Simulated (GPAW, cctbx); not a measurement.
## Bonding in MgF2 as X-rays see it

Aim: compute the bonding part of the density of MgF2, find which reflections carry it, and see how it biases an ordinary refinement.

The structure was built from the rutile structure type, with a starting volume within about 10 % of a database entry's, and then relaxed; it need not be the stable form. All numbers below are calculated.

## Step 1: Relax the structure

The density hangs on the geometry, so cell and atoms are relaxed first, with the symmetry held. The cutoff is set higher than for the density because stress converges slowly with plane waves.

Settings: GPAW 26.7.0, PBE, 900 eV, 5×3×3 k-points (along the axes of the calculation cell), Fermi–Dirac width 0.05 eV, BFGS to 0.03 eV/Å.

```text
cell
1.0
     0.000000000    0.000000000    3.151347914
     4.774769567    0.000000000    0.000000000
     0.000000000    4.774769567    0.000000000
Mg F
2 4
Direct
0.000000000 0.000000000 0.000000000
0.500000000 0.500000000 0.500000000
0.000000000 0.304000000 0.304000000
0.000000000 0.696000000 0.696000000
0.500000000 0.196000000 0.804000000
0.500000000 0.804000000 0.196000000
```

```console
$ OMP_NUM_THREADS=1 mpirun -n 4 gpaw python run.py > gpaw.log
```

```text
BFGS:    0      -31.657576        0.493371
BFGS:    1      -31.663967        0.470366
BFGS:    2      -31.693169        0.189217
BFGS:    3      -31.698414        0.145365
BFGS:    4      -31.701943        0.077121
BFGS:    5      -31.701724        0.030246
BFGS:    6      -31.699786        0.012925
cell  3.0751 4.6719 4.6719  90.00 90.00 90.00
volume 67.118 A^3, largest force 0.003 eV/A, largest stress 0.19 GPa
```

After 6 steps the volume has changed by -6.6 % and the energy by -0.042 eV; the largest stress left is 0.19 GPa. It took 59 s on 4 cores of Arm Neoverse V1 (shared host), peak memory 0.98 GiB.

Relaxed structure: P4_2/mnm (no. 136), a = 4.6719 Å, b = 4.6719 Å, c = 3.0751 Å, α = 90.00°, β = 90.00°, γ = 90.00°.

| atom | mult. | x | y | z |
| --- | --- | --- | --- | --- |
| Mg1 | 2 | 0 | 0 | 0 |
| F1 | 4 | 0.3031 | 0.3031 | 0 |

## Step 2: The all-electron density

X-rays see the whole electron density, so the PAW density is rebuilt with its core regions. Subtracting spherical free atoms from the same code cancels the cores and leaves the deformation density Δρ, the part due to bonding.

Settings: PBE, 550 eV, 6×4×4 k-points (along the axes of the calculation cell), Fermi–Dirac width 0.05 eV; primitive cell of 6 atoms.

```console
$ OMP_NUM_THREADS=1 mpirun -n 4 gpaw python run.py > gpaw.log
```

```text
|iter:   1|       0s |  -33.346981 | +0.02 |       |
|iter:   2|       1s |  -32.802589 | -1.76 | -1.10 |
|iter:   3|       2s |  -31.249593 | -0.53 | -1.15 |
...
|iter:   7|       6s |  -31.325022c| -5.79 | -3.43 |
|iter:   8|       7s |  -31.325023c| -6.97 | -4.48c|
|iter:   9|       8s |  -31.325023c| -7.62c| -5.04c|
```

```text
grid (36, 54, 54)  electrons 60.000  moved by bonding 1.311 e
deformation density beyond 0.5 A of the nuclei: max 0.205, min -0.071 e/A^3
atom        x       y       z   Voronoi charge  moment
Mg1    0.0000  0.0000  0.0000      0.325       0.00
Mg2    0.5000  0.5000  0.5000      0.325       0.00
F 3    0.0000  0.3031  0.3031     -0.162       0.00
F 4    0.0000  0.6969  0.6969     -0.162       0.00
F 5    0.5000  0.1969  0.8031     -0.162       0.00
F 6    0.5000  0.8031  0.1969     -0.162       0.00
mean inner potential of superposed free atoms 12.496 V
total magnetic moment 0.000 muB
```

Deformation density in a plane through the shortest contact of the Mg atom at the origin, in 0.01 e/Å³ (clipped at ±99); x from -1.6 to 3.6 Å, y from 2.4 down to -2.4 Å:

```text
 -2  -1   2  10   .   .  12   2  -1  -2  -2  -1   3  11  14  14
 -2  -1   3  14   .   .  12   4  -1  -2  -2  -2   1   8  15  10
 -2  -2   1  10  11   .  13   3  -1  -2  -3  -3  -3  -1   2   0
 -2  -2  -2   2   8   9   3  -1  -2  -2  -2  -2  -4  -5  -6  -5
  2  -1  -4  -5  -3  -3  -5  -4  -2   2   4   5   3  -3  -6  -4
 13   6  -2  -4   0   .  -3  -4   4  14   .  10  13   1  -4  -1
  8  13   0   0   .   .   1  -2   9  14   .   .  13   3  -3   1
 13   6  -2  -4   0   .  -3  -4   4  14   .  10  13   1  -4  -1
  2  -1  -4  -5  -3  -3  -5  -4  -2   2   4   5   3  -3  -6  -4
 -2  -2  -2   2   8   9   3  -1  -2  -2  -2  -2  -4  -5  -6  -5
 -2  -2   1  10  11   .  13   3  -1  -2  -3  -3  -3  -1   2   0
 -2  -1   3  14   .   .  12   4  -1  -2  -2  -2   1   8  15  10
 -2  -1   2  10   .   .  12   2  -1  -2  -2  -1   3  11  14  14
```

Atoms in or within 0.15 Å of the plane: Mg (0.0, 0.0), F (2.0, 0.0), F (0.0, 2.0), F (0.0, -2.0) Å. Dots mark points within about 0.45 Å of a nucleus; large values next to them are atomic features.

F gains most (-0.16 e) and Mg loses most (+0.33 e), as electronegativity suggests. Such charges fall far short of formal ones, since overlapping free atoms already put density on their neighbours. Along the shortest contact from the Mg atom at the map's origin, Mg–F at 2.00 Å, Δρ is +0.03 e/Å³ at the midpoint and highest, +0.19, 1.42 Å from Mg (points within 0.5 Å of a nucleus left out): little piles up between the atoms, as in an ionic contact (the run has a band gap). At the midpoints of other shortest contacts it is -0.03 (F–F, 2.60 Å) and -0.03 (Mg–Mg, 3.08 Å) e/Å³. Point values carry grid noise of about 0.01 e/Å³. The run needed 9 iterations, 14 s.

## Step 3: Structure factors

The Fourier components of Δρ, added to those of the free atoms, give the static X-ray structure factors; the Mott–Bethe relation turns them into the Fourier components V of the potential that fast electrons feel.

```text
static structure factors of the conventional cell: F in electrons, V (Mott-Bethe) in volts
   h  k  l      d  |F| table  |F| free   |F| DFT   change   |V| free  |V| DFT  change %
   1  1  0  3.3035    22.192    22.209    22.212    0.004     4.213    4.211     -0.1
   1  0  1  2.5686     8.712     8.758     8.375   -0.383     1.555    1.727     11.1
   2  0  0  2.3359     3.220     3.111     3.780    0.669     0.434    0.185    -57.4
   1  1  1  2.2509    22.585    22.431    23.257    0.827     3.358    3.072     -8.5
   2  1  0  2.0893    14.107    14.013    14.476    0.463     2.099    1.961     -6.6
   2  1  1  1.7282    20.526    20.444    20.604    0.160     2.614    2.581     -1.3
   2  2  0  1.6518    27.192    27.078    27.364    0.286     3.564    3.511     -1.5
   0  0  2  1.5375    33.007    32.878    33.098    0.220     4.379    4.343     -0.8
   3  1  0  1.4774     8.952     8.912     8.856   -0.056     0.769    0.777      1.1
   2  2  1  1.4551     6.799     6.779     6.905    0.127     1.014    0.996     -1.8
   1  1  2  1.3940    15.236    15.176    15.217    0.040     1.683    1.678     -0.3
   3  0  1  1.3893    27.624    27.537    27.637    0.100     3.529    3.516     -0.4
   3  1  1  1.3317     8.230     8.219     8.240    0.021     1.226    1.224     -0.2
   3  2  0  1.2958     5.229     5.226     5.145   -0.081     0.779    0.788      1.2
```

The largest X-ray change is +0.83 e on 111, 3.7 % of |F|. For electrons V goes as (Z − F)/g², so a change of F counts against Z − F, which is small at low angle and wherever the atoms' terms cancel: |V| of 200 moves by -57.4 % (0.43 to 0.18 V) against +21.5 % in |F|. These compare absolute values; so weak a component may also change sign. The tabulated Hartree–Fock atoms differ from the free DFT atoms by up to 0.15 e, so the choice of reference atom matters too.

## Step 4: The functional ladder

The same geometry is run with other functionals, to see whether the bonding signal is larger than the spread between approximations. Free atoms are LDA for LDA and PBE otherwise. Any other changed setting is in the row's label.

```csv
run,ΔF 111 (e),ΔF 200 (e),ΔF 210 (e),q(F) (e),moved (e),time
PBE,+0.827,+0.669,+0.463,-0.162,1.311,14 s
LDA,+0.756,+0.615,+0.419,-0.154,1.211,13 s
RPBE,+0.873,+0.704,+0.491,-0.170,1.380,14 s
```

At the base's settings ΔF(111) spans +0.756 to +0.873 e, a spread of 14 % of the PBE value; over the three listed reflections the spread is at most 16 %, so sign and size hold across the functionals. Times are from shared hosts.

## Step 5: Refining ordinary atoms against data with bonding

Routine crystallography fits spherical atoms. To see the bias, intensities are simulated from tabulated atoms plus the DFT change ΔF, so that bonding alone can misfit (4090 reflections of the full sphere, merged to the counts below, to 0.4 Å, 0.5 % proportional noise plus counting noise, assumed isotropic U as listed, Δρ smeared by the mean U) and refined with cctbx over different ranges.

```
                    range  data      R1  GooF  U Mg1 (true 0.0127)  U F1 (true 0.0137)  largest shift (Å)  Δρ max, min (e/Å³)
                 all data   326  0.0101  2.47               0.0128              0.0137             0.0000         0.20, -0.18
 low resolution, d > 0.84    43  0.0092  5.97               0.0135              0.0145             0.0003         0.09, -0.11
     high order, d < 0.75   269  0.0103  1.01               0.0127              0.0136             0.0002         0.08, -0.07
occupancies free, d > 0.7    68  0.0074  3.42               0.0128              0.0150             0.0001         0.10, -0.07
```

With all data GooF is 2.47, so the misfit of spherical atoms stands above the noise; the top residual peak lies 0.63 Å from F and 1.37 Å from Mg. No U is off by more than 3 s.u. at low resolution. With Mg1 held at 1 and the scale free, the other occupancies refine to F1 1.028(0.004), on sites that are all full: they absorb part of the misfit, and only ratios to the fixed site mean anything.

## Step 6: Answer

Bonding moves 1.31 e in the primitive cell of MgF2 and changes the structure factors of the conventional cell in the table above by at most 0.83 e (111, 3.7 %), and among reflections above 2 % of the strongest by up to 21.5 % (200). The shortest bond, Mg–F, has Δρ = +0.03 e/Å³ at its midpoint, which with the charge transfer marks a mainly ionic contact. At the base's settings ΔF(111) spans +0.756 to +0.873 e, a spread of 14 % of the PBE value; over the three listed reflections the spread is at most 16 %, so sign and size hold across the functionals. With all data GooF is 2.47, so the misfit of spherical atoms stands above the noise. Limits: static density, frozen cores, no spin–orbit coupling.

[Outputs are excerpts: Python notices, other lines and further rows are left out; steps that failed or that the build refused (PBEsol, TPSS) are not shown.]

[Logs are printed without paths, hosts, clocks, repeated set-up lines and the standing remarks that a program may print on its own settings, such as how far it seeks lower states.]
